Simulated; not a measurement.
# λ, α²F and ρ(T) of PW (Pnma)

Question: is the lattice of PW (Pnma) stable, and if so, what are its coupling constant and resistivity?

Calculated with an electronic-structure code; DFT PBEsol, scalar-relativistic, plane waves, PAW; PAW set soft_1.

## Step 1: The starting structure

It takes space group Pnma (No. 62, orthorhombic). Conventional cell: a = 5.717 Å, b = 3.238 Å, c = 6.219 Å, α = 90.00°, β = 90.00°, γ = 90.00°. Nearest to P lie 5 W at 2.36 to 2.51 Å. Nearest to W lie 5 P at 2.36 to 2.51 Å. Farther neighbours are not listed.

As a file:

```cif
data_structure
_symmetry_space_group_name_H-M 'P 1'
_symmetry_Int_Tables_number 1
_cell_length_a 5.7170
_cell_length_b 3.2380
_cell_length_c 6.2190
_cell_angle_alpha 90.000
_cell_angle_beta 90.000
_cell_angle_gamma 90.000
_cell_volume 115.12
loop_
_atom_site_label
_atom_site_type_symbol
_atom_site_fract_x
_atom_site_fract_y
_atom_site_fract_z
_atom_site_occupancy
P1 P 0.80000 0.75000 0.62000 1
P2 P 0.20000 0.25000 0.38000 1
P3 P 0.70000 0.25000 0.12000 1
P4 P 0.30000 0.75000 0.88000 1
W5 W 0.00000 0.75000 0.17500 1
W6 W 0.00000 0.25000 0.82500 1
W7 W 0.50000 0.25000 0.67500 1
W8 W 0.50000 0.75000 0.32500 1
```

## Step 2: Rough relaxation

Large forces or a large pressure at the start call for a first relaxation with loose thresholds.

File input.yaml:

```yaml
crystal:
  lattice:
    - [5.717, 0.0, 0.0]
    - [0.0, 3.238, 0.0]
    - [0.0, 0.0, 6.219]
  atoms:
    - { symbol: P, position: [0.8, 0.75, 0.62] }
    - { symbol: P, position: [0.2, 0.25, 0.38] }
    - { symbol: P, position: [0.7, 0.25, 0.12] }
    - { symbol: P, position: [0.3, 0.75, 0.88] }
    - { symbol: W, position: [0.0, 0.75, 0.175] }
    - { symbol: W, position: [0.0, 0.25, 0.825] }
    - { symbol: W, position: [0.5, 0.25, 0.675] }
    - { symbol: W, position: [0.5, 0.75, 0.325] }
kpoints:
  mp_grid: { grid: [4, 6, 4] }
hamiltonian:
  xc: pbesol
  pseudopotentials: { kind: paw, paw: { folder: soft_1 }, xc_functional: pbe }
scf:
  occupations: { method: gaussian, width: 0.1 }
output:
  forces: true
  stress: true
  eigenvalues: true
relax:
  adjacent_minimum: "off"
  f_tol: 0.05
  max_steps: 80
  cell: { stress_tol: 0.5 }
```

On the command line:

```sh
$ dft run input.yaml --threads 8 --pin off --max-ram 20480MiB --backend cpu --events-out ev --progress --plain --runs-dir out
```

Numbers of over 12 decimals in the logs are rounded to 6 here.

Output:

```text
The last accepted step is kept in <dir> (removed where the run ends without a failure and the disk answers)
Engine: dft, aarch64-unknown-linux-gnu
Pseudopotentials: kind: paw
Pseudopotential: P, paw, valence charge 5, recommended cutoff 420 eV (normal), soft_1/P.paw
Pseudopotential: W, paw, valence charge 14, recommended cutoff 420 eV (normal), soft_1/W.paw
Functional definition: PBEsol
  exchange = pbesol_x
  correlation = pbesol_c
Crystal: 8 atoms, lattice volume = 115.124 Å³
Basis set: ecut = 420 eV, 2249 PW (Γ), exchange–correlation on 80×48×90 points (8 copies of the dense FFT grid, shifted against one another)
Bands: 46, of which v1, the nominal top of the filled ones, is band 38 counted from 1 (37 counted from 0)
Symmetry: 8 space group operations
Space group: Pnma (ITA 62), of the structure as read, at distance tolerance 4.9e-5 Å
k-points: 36 of 96
Non-local potential: P, projectors of the file, l = 0: 2, l = 1: 2, l = 2: 1
Non-local potential: W, projectors of the file, l = 0: 3, l = 1: 2, l = 2: 2, l = 3: 1
PAW form: soft (Blöchl's): semilocal exchange-correlation on the pseudo side does not see the compensation charge
PAW frozen core: P, regenerated for the run's functional, and the local potential with it (the file was generated under x = pbe(κ = 0.804, μ = 0.219515), c = pbe(β = 0.066725))
PAW frozen core: W, regenerated for the run's functional, and the local potential with it (the file was generated under x = pbe(κ = 0.804, μ = 0.219515), c = pbe(β = 0.066725))
PAW one-centre angular grid: P, 110 points (default); XC on 64 Gauss nodes
PAW one-centre angular grid: W, 590 points (default); XC on 64 Gauss nodes
Initial density: superposition of atomic densities (chi_scale 0.1, normalization cell, long waves kept (reshape's long-wave potential 0.00 eV rms))
Initial wavefunctions: pseudopotential atomic-orbital guess
Functional: x = pbesol(κ = 0.804, μ = 0.123457), c = pbesol(β = 0.046)
SCF iter   1: F=—  HF=-43992.895283 eV  |F-HF|=—  |Δ(HF+E_count)|=         —  Δρ=5.26e-2  dr2=3.19e0  ethr=3.10e-3  ⟨swp⟩=6.2  Hψ=7225  notcnv=0
preconditioner: auto → Kerker (q_TF=auto, 2.546 Å⁻¹)  [metal: Δε(μ)=0.013 eV  Ē_g=7.419 eV  σ=0.100 eV  W_gap=0.07  n_scr=38 (ndim 8)  ℏωp=23.0 eV  f_vac=0.000  D(μ)=6.12/eV (n_scr^D=68)]
SCF iter   2: F=—  HF=-43992.120880 eV  |F-HF|=—  |Δ(HF+E_count)|=   7.74e-1  Δρ=3.13e-2  dr2=1.16e0  ethr=3.10e-3  ⟨swp⟩=2.0  Hψ=2136  notcnv=0  defer=76
SCF iter   3: F=—  HF=-43991.711797 eV  |F-HF|=—  |Δ(HF+E_count)|=   4.09e-1  Δρ=3.68e-3  dr2=2.54e-2  ethr=1.53e-3  ⟨swp⟩=2.2  Hψ=2595  notcnv=0  defer=76
SCF iter   4: F=—  HF=-43991.707842 eV  |F-HF|=—  |Δ(HF+E_count)|=   3.96e-3  Δρ=1.05e-3  dr2=1.77e-3  ethr=3.34e-5  ⟨swp⟩=2.0  Hψ=2382  notcnv=0  defer=74
SCF iter   5: F=—  HF=-43991.707649 eV  |F-HF|=—  |Δ(HF+E_count)|=   1.93e-4  Δρ=2.94e-4  dr2=1.05e-4  ethr=2.33e-6  ⟨swp⟩=2.0  Hψ=2358  notcnv=0  defer=74
SCF iter   6: F=—  HF=-43991.707640 eV  |F-HF|=—  |Δ(HF+E_count)|=   8.71e-6  Δρ=3.85e-5  dr2=1.41e-6  ethr=1.38e-7  ⟨swp⟩=2.0  Hψ=2213  notcnv=0  defer=74
SCF iter   7: F=—  HF=-43991.707630 eV  |F-HF|=—  |Δ(HF+E_count)|=   9.55e-6  Δρ=6.54e-6  dr2=3.90e-8  ethr=1.32e-10  ⟨swp⟩=11.8  Hψ=7811  notcnv=0
SCF iter   8: F=-43991.707630 eV  HF=-43991.707630 eV  |F-HF|=3.78e-10  |Δ(HF+E_count)|=  4.37e-11  Δρ=1.03e-6  dr2=1.37e-9  ethr=5.13e-11  ⟨swp⟩=2.0  Hψ=5149  notcnv=0
SCF 1 converged in 8 iterations: F = -43991.707630 eV  dr2 = 1.37e-9
  greatest PAW one-centre occupation: 0.999 electrons in one spin orbital (limit 2), on the W atom at site 5 (counted from 0), in its partial waves of l = 0
relax step   1: F+E_penalty+E_count = -43991.70763037 eV  Δ(F+E_penalty+E_count) = +0.000e0 eV  max|allowed force component| = 2.911e0 eV/Å  Δτ_max = 0.0000 Å  P = +15.779 GPa  Ω = 115.124 Å³  (8 SCF iters, dr2 threshold 1.00e-7 eV, accepted)
Crystal: 8 atoms, lattice volume = 119.360 Å³
Basis set: ecut = 420 eV, 2341 PW (Γ), exchange–correlation on 80×48×90 points (8 copies of the dense FFT grid, shifted against one another)
Initial density: handed on by an earlier stage of this run
Initial wavefunctions: those handed on with the density
iter 1 solved again at ethr=5.77e-4 eV; its pass at ethr=3.10e-3 eV (dr2=4.38e-1 eV) is discarded
SCF iter   1: F=—  HF=-43993.706561 eV  |F-HF|=—  |Δ(HF+E_count)|=         —  Δρ=1.72e-2  dr2=4.40e-1  ethr=5.77e-4  ⟨swp⟩=1.0  Hψ=8949  notcnv=0
preconditioner: auto → Kerker (q_TF=auto, 2.531 Å⁻¹)  [metal: Δε(μ)=0.008 eV  Ē_g=7.034 eV  σ=0.100 eV  W_gap=0.05  n_scr=38 (ndim 8)  ℏωp=22.5 eV  f_vac=0.000  D(μ)=4.96/eV (n_scr^D=38)]
SCF iter   2: F=—  HF=-43993.631976 eV  |F-HF|=—  |Δ(HF+E_count)|=   7.46e-2  Δρ=9.89e-3  dr2=1.50e-1  ethr=5.77e-4  ⟨swp⟩=1.0  Hψ=1658  notcnv=0
SCF iter   3: F=—  HF=-43993.592698 eV  |F-HF|=—  |Δ(HF+E_count)|=   3.93e-2  Δρ=1.24e-3  dr2=1.80e-3  ethr=1.98e-4  ⟨swp⟩=2.0  Hψ=2500  notcnv=0
SCF iter   4: F=—  HF=-43993.592322 eV  |F-HF|=—  |Δ(HF+E_count)|=   3.76e-4  Δρ=2.47e-4  dr2=9.45e-5  ethr=2.37e-6  ⟨swp⟩=2.0  Hψ=2416  notcnv=0
SCF iter   5: F=—  HF=-43993.592306 eV  |F-HF|=—  |Δ(HF+E_count)|=   1.58e-5  Δρ=6.00e-5  dr2=4.22e-6  ethr=1.24e-7  ⟨swp⟩=2.1  Hψ=2293  notcnv=0
SCF iter   6: F=-43993.592307 eV  HF=-43993.592307 eV  |F-HF|=2.91e-9  |Δ(HF+E_count)|=   4.17e-7  Δρ=9.46e-6  dr2=1.09e-7  ethr=1.05e-9  ⟨swp⟩=6.7  Hψ=6610  notcnv=0
SCF 2 converged in 6 iterations: F = -43993.592307 eV  dr2 = 1.09e-7
  greatest PAW one-centre occupation: 0.999 electrons in one spin orbital (limit 2), on the W atom at site 7 (counted from 0), in its partial waves of l = 0
relax step   2: F+E_penalty+E_count = -43993.59230657 eV  Δ(F+E_penalty+E_count) = -1.885e0 eV  max|allowed force component| = 1.368e0 eV/Å  Δτ_max = 0.1949 Å  P = -4.354 GPa  Ω = 119.360 Å³  energy of the carried Pulay correction = -1.436e-3 eV  (6 SCF iters, dr2 threshold 8.00e-7 eV, accepted)
Crystal: 8 atoms, lattice volume = 114.558 Å³
Basis set: ecut = 420 eV, 2237 PW (Γ), exchange–correlation on 80×48×90 points (8 copies of the dense FFT grid, shifted against one another)
iter 1 solved again at ethr=5.03e-4 eV; its pass at ethr=3.10e-3 eV (dr2=3.83e-1 eV) is discarded
SCF iter   1: F=—  HF=-43994.133348 eV  |F-HF|=—  |Δ(HF+E_count)|=         —  Δρ=1.68e-2  dr2=3.88e-1  ethr=5.03e-4  ⟨swp⟩=1.0  Hψ=9180  notcnv=0
preconditioner: auto → Kerker (q_TF=auto, 2.548 Å⁻¹)  [metal: Δε(μ)=0.048 eV  Ē_g=7.239 eV  σ=0.100 eV  W_gap=0.26  n_scr=38 (ndim 8)  ℏωp=23.0 eV  f_vac=0.000  D(μ)=3.88/eV (n_scr^D=38)]
SCF iter   2: F=—  HF=-43994.057264 eV  |F-HF|=—  |Δ(HF+E_count)|=   7.61e-2  Δρ=9.73e-3  dr2=1.34e-1  ethr=5.03e-4  ⟨swp⟩=1.0  Hψ=1656  notcnv=0
SCF iter   3: F=—  HF=-43994.017841 eV  |F-HF|=—  |Δ(HF+E_count)|=   3.94e-2  Δρ=9.88e-4  dr2=6.48e-4  ethr=1.77e-4  ⟨swp⟩=2.0  Hψ=2457  notcnv=0
SCF iter   4: F=—  HF=-43994.017746 eV  |F-HF|=—  |Δ(HF+E_count)|=   9.45e-5  Δρ=1.86e-4  dr2=4.34e-5  ethr=8.53e-7  ⟨swp⟩=2.2  Hψ=2612  notcnv=0
SCF iter   5: F=—  HF=-43994.017739 eV  |F-HF|=—  |Δ(HF+E_count)|=   7.08e-6  Δρ=3.87e-5  dr2=1.62e-6  ethr=5.72e-8  ⟨swp⟩=2.1  Hψ=2368  notcnv=0
SCF iter   6: F=-43994.017739 eV  HF=-43994.017739 eV  |F-HF|=9.49e-9  |Δ(HF+E_count)|=   1.21e-9  Δρ=6.82e-6  dr2=5.81e-8  ethr=1.05e-9  ⟨swp⟩=6.6  Hψ=6586  notcnv=0
SCF 3 converged in 6 iterations: F = -43994.017739 eV  dr2 = 5.81e-8
relax step   3: F+E_penalty+E_count = -43994.01773936 eV  Δ(F+E_penalty+E_count) = -4.254e-1 eV  max|allowed force component| = 1.143e0 eV/Å  Δτ_max = 0.1943 Å  P = +0.993 GPa  Ω = 114.558 Å³  energy of the carried Pulay correction = +1.957e-4 eV  (6 SCF iters, dr2 threshold 8.00e-7 eV, accepted)
[...]
relax step   4: F+E_penalty+E_count = -43994.01614732 eV  Δ(F+E_penalty+E_count) = +1.592e-3 eV  max|allowed force component| = 5.499e-1 eV/Å  Δτ_max = 0.0667 Å  P = +0.829 GPa  Ω = 113.224 Å³  energy of the carried Pulay correction = +6.611e-4 eV  (6 SCF iters, dr2 threshold 8.00e-7 eV, rejected (line search))
[...]
relax step   5: F+E_penalty+E_count = -43994.21858532 eV  Δ(F+E_penalty+E_count) = -2.008e-1 eV  max|allowed force component| = 1.474e-1 eV/Å  Δτ_max = 0.0534 Å  P = -1.282 GPa  Ω = 115.410 Å³  energy of the carried Pulay correction = -9.869e-5 eV  (6 SCF iters, accepted)
[...]
relax step   6: F+E_penalty+E_count = -43994.23164211 eV  Δ(F+E_penalty+E_count) = -1.306e-2 eV  max|allowed force component| = 9.986e-2 eV/Å  Δτ_max = 0.0266 Å  P = -0.209 GPa  Ω = 114.541 Å³  energy of the carried Pulay correction = +2.016e-4 eV  (6 SCF iters, dr2 threshold 8.00e-7 eV, accepted)
[...]
relax step   7: F+E_penalty+E_count = -43994.23389319 eV  Δ(F+E_penalty+E_count) = -2.251e-3 eV  max|allowed force component| = 1.991e-2 eV/Å  Δτ_max = 0.0071 Å  P = +0.081 GPa  Ω = 114.398 Å³  energy of the carried Pulay correction = +2.512e-4 eV  (6 SCF iters, dr2 threshold 6.23e-7 eV, accepted)
Initial wavefunctions: pseudopotential atomic-orbital guess (no wavefunctions were taken with the density)
iter 1 solved again at ethr=3.71e-8 eV; its pass at ethr=3.10e-3 eV (dr2=2.82e-5 eV) is discarded
SCF iter   1: F=—  HF=-43994.233664 eV  |F-HF|=—  |Δ(HF+E_count)|=         —  Δρ=1.24e-5  dr2=2.32e-8  ethr=3.71e-8  ⟨swp⟩=3.8  Hψ=11511  notcnv=0
preconditioner: auto → Kerker (q_TF=auto, 2.549 Å⁻¹)  [metal: Δε(μ)=0.039 eV  Ē_g=7.252 eV  σ=0.100 eV  W_gap=0.21  n_scr=38 (ndim 8)  ℏωp=23.0 eV  f_vac=0.000  D(μ)=3.40/eV (n_scr^D=26)]
SCF iter   2: F=—  HF=-43994.233657 eV  |F-HF|=—  |Δ(HF+E_count)|=   6.79e-6  Δρ=6.58e-6  dr2=6.46e-9  ethr=3.05e-11  ⟨swp⟩=2.7  Hψ=3201  notcnv=0
iter 3 did not close the SCF: its close was put off for the readings that it lacked (scf_convergence_deferred on its scf_iter line)
SCF iter   3: F=-43994.233657 eV  HF=-43994.233657 eV  |F-HF|=4.37e-11  |Δ(HF+E_count)|=   3.65e-9  Δρ=3.42e-7  dr2=4.13e-11  ethr=8.51e-12  ⟨swp⟩=2.8  Hψ=3074  notcnv=0
iter 4 did not close the SCF: its close was put off for the readings that it lacked (scf_convergence_deferred on its scf_iter line)
SCF iter   4: F=-43994.233657 eV  HF=-43994.233657 eV  |F-HF|=0.00e0  |Δ(HF+E_count)|=  2.91e-11  Δρ=1.19e-7  dr2=8.11e-12  ethr=1.00e-12  ⟨swp⟩=1.0  Hψ=1656  notcnv=0
iter 5 did not close the SCF: its close was put off for the readings that it lacked (scf_convergence_deferred on its scf_iter line)
SCF iter   5: F=-43994.233657 eV  HF=-43994.233657 eV  |F-HF|=1.46e-11  |Δ(HF+E_count)|=  1.46e-11  Δρ=1.57e-8  dr2=3.25e-13  ethr=1.00e-12  ⟨swp⟩=1.0  Hψ=1656  notcnv=0
iter 6 did not close the SCF: its close was put off for the readings that it lacked (scf_convergence_deferred on its scf_iter line)
SCF iter   6: F=-43994.233657 eV  HF=-43994.233657 eV  |F-HF|=7.28e-12  |Δ(HF+E_count)|=    0.00e0  Δρ=4.66e-9  dr2=2.75e-14  ethr=1.00e-12  ⟨swp⟩=1.0  Hψ=1656  notcnv=0
SCF iter   7: F=-43994.233657 eV  HF=-43994.233657 eV  |F-HF|=2.18e-11  |Δ(HF+E_count)|=  2.18e-11  Δρ=1.46e-9  dr2=1.64e-15  ethr=1.00e-12  ⟨swp⟩=1.1  Hψ=3483  notcnv=0
SCF 8 converged in 7 iterations: F = -43994.233657 eV  dr2 = 1.64e-15
relax step   8: F+E_penalty+E_count = -43994.23365707 eV  Δ(F+E_penalty+E_count) = +2.361e-4 eV  max|allowed force component| = 1.991e-2 eV/Å  Δτ_max = 0.0000 Å  P = +0.074 GPa  Ω = 114.398 Å³  stress off target by 2.32e-1 GPa  SCF on the basis re-selected at this cell (its energy is not comparable with the rows above)  (7 SCF iters)
basis re-selected at this cell: Δ(F+E_penalty+E_count) = +2.361e-4 eV, ΔP = -0.007 GPa vs the last step (what re-selecting the basis moved, of the pressure what is left beyond the Pulay correction that the steps carried, after the strain that the cell walked since its last selection, with what the two solves' SCF thresholds leave and, on support functions, any second-order correction that the steps lacked; it is no m [...]
SCF converged after 7 iterations
Free energy (F): -43994.233657 eV
Harris-Foulkes:  -43994.233657 eV  (|F-HF|=2.18e-11)
Internal energy: -43994.216648 eV  (E = F + TS)
E sigma→0 (E₀):  -43994.225152 eV
Entropy (-TS):   -0.017010 eV (-2.126 meV/atom)
Fermi energy:    18.208417 eV
--- Per-component energies (eV) ---
  E_band       = -370.981554
  E_kinetic    = 1988.695290
  E_local      = -3153.508663  (includes V_loc(G=0)·N_el)
  E_nonlocal   = 35.478221
  E_hartree    = 1314.960779
  E_xc         = -1363.552641
  E_vxc        = -1183.725082  (∫ρ·V_xc dr)
  E_paw        = -35977.840552  (= ΣΔE_a)
  E_vpaw       = -687.843488  (= ΣTr[D̂ρ^β])
  E_aug_tail   = 0.000609  (compensation charges beyond the density's cutoff)
  E_ewald      = -6839.521507
  E_core_change = 1.071816  (= ΣΔE_core)
  E_smearing   = -0.017010  (= −TS)
  E_closure    = 0.000000  (closes the sum)
  Σ components = -43994.233657   (vs F -43994.233657, Δ=0.00e0)
--- Forces (eV/Å), atoms counted from 1 ---
  atom   1  P      0.01047931     0.00000000    -0.00898398
  atom   2  P     -0.01047931    -0.00000000     0.00898398
  atom   3  P     -0.01047931     0.00000000    -0.00898398
  atom   4  P      0.01047931    -0.00000000     0.00898398
  atom   5  W     -0.00217242     0.00000000     0.01991169
  atom   6  W      0.00217242     0.00000000    -0.01991169
  atom   7  W      0.00217242     0.00000000     0.01991169
  atom   8  W     -0.00217242     0.00000000    -0.01991169
  max |Σ_I F_I| component: 3.47e-18 eV/Å
--- Stress (GPa, compression-positive) ---
       -0.031599       0.000000       0.000000
        0.000000       0.021322       0.000000
        0.000000       0.000000       0.232099
  P = ⅓ Tr σ = 0.0739 GPa (0.739 kbar)
--- Band table (eV; the first three rows and the last of 36) ---
  k-point 0: bands = [... 34 lower, 17.2226, 17.2270, 17.3625, 17.6133, 17.6683, 18.7694, 19.0990, 19.4108, ... 4 higher]
  k-point 1: bands = [... 34 lower, 16.3555, 16.6414, 17.1735, 17.7646, 17.9138, 18.4542, 18.8609, 19.6804, ... 4 higher]
  k-point 2: bands = [... 34 lower, 16.4695, 16.4695, 16.7954, 16.7954, 18.3789, 18.3789, 19.2038, 19.2038, ... 4 higher]
  k-point 35: bands = [... 34 lower, 16.1233, 16.1233, 18.6304, 18.6304, 18.6304, 18.6304, 20.4629, 20.4629, ... 4 higher]
--- Relaxed structure (7 steps of the walk, 6 accepted, 1 SCFs on fresh bases) ---
  F+E_penalty+E_count = -43994.23365707 eV   max|allowed force component| = 1.991e-2 eV/Å   (the final SCF, on the basis selected at the relaxed cell)
  cell:  # Å, volume = 114.3982 Å³
    - [5.695631, 0.0, 0.0]
    - [0.0, 3.238671, 0.0]
    - [0.0, 0.0, 6.201697]
  atoms:
    - { symbol: P, position: [0.817517, 0.750000, 0.565662] }
    - { symbol: P, position: [0.182483, 0.250000, 0.434338] }
    - { symbol: P, position: [0.682483, 0.250000, 0.065662] }
    - { symbol: P, position: [0.317517, 0.750000, 0.934338] }
    - { symbol: W, position: [-0.013809, 0.750000, 0.187699] }
    - { symbol: W, position: [0.013809, 0.250000, 0.812301] }
    - { symbol: W, position: [0.513809, 0.250000, 0.687699] }
    - { symbol: W, position: [0.486191, 0.750000, 0.312301] }
```

It took 15 s on 8 threads of Arm Neoverse V1, shared host; peak memory 0.64 GiB.

Step by step:

```
step  energy less that of the first step (eV)  largest force component (eV/Å)  pressure (GPa)  volume (Å³)
   1                                   0.0000                          2.9108           15.78       115.12
   2                                  -1.8847                          1.3680           -4.35       119.36
   3                                  -2.3101                          1.1428            0.99       114.56
   4                                  -2.3085                          0.5499            0.83       113.22
   5                                  -2.5110                          0.1474           -1.28       115.41
   6                                  -2.5240                          0.0999           -0.21       114.54
   7                                  -2.5263                          0.0199            0.08       114.40
  8*                                  -2.5260                          0.0199            0.07       114.40
```

Relaxation steps marked * repeat the geometry before them on a plane-wave basis chosen anew for their cell, so energy and pressure can jump there. Relaxation step 4 was tried and not accepted.

Forces are held to the 8 operations that the run works with; a distortion that breaks them can't arise in this run.

```csv
"conventional cell, symmetrised",before,after,change
a (Å),5.717,5.696,-0.4 %
b (Å),3.238,3.239,+0.0 %
c (Å),6.219,6.202,-0.3 %
volume (Å³/atom),14.39,14.30,-0.6 %
```

The atoms that moved most (Å, as changes of fractional coordinates times the final cell):

| atom | dx | dy | dz | length |
| --- | --- | --- | --- | --- |
| P1 | 0.100 | 0.000 | -0.337 | 0.351 |
| P2 | -0.100 | 0.000 | 0.337 | 0.351 |
| P3 | -0.100 | 0.000 | -0.337 | 0.351 |
| P4 | 0.100 | 0.000 | 0.337 | 0.351 |
| W6 | 0.079 | 0.000 | -0.079 | 0.111 |
| W5 | -0.079 | 0.000 | 0.079 | 0.111 |
| W7 | 0.079 | 0.000 | 0.079 | 0.111 |
| W8 | -0.079 | 0.000 | -0.079 | 0.111 |

Numbers from this step:

```yaml
pressure: 0.07394 GPa
volume_per_atom: 14.30 Å³/atom
metallic_on_mesh: yes
gap_on_the_k_mesh: 0 eV
```

The largest force is now 0.020 eV/Å and the largest stress component 0.23 GPa.

[end of part 1 of 3]

[Logs are printed without paths, hosts, clocks, repeated set-up lines and the standing remarks that a program may print on its own settings, such as how far it seeks lower states.]

[Hosts, paths, dates, database ids (printed as entryN), source tags and the programs' standing remarks are cut or masked in the printed files.]
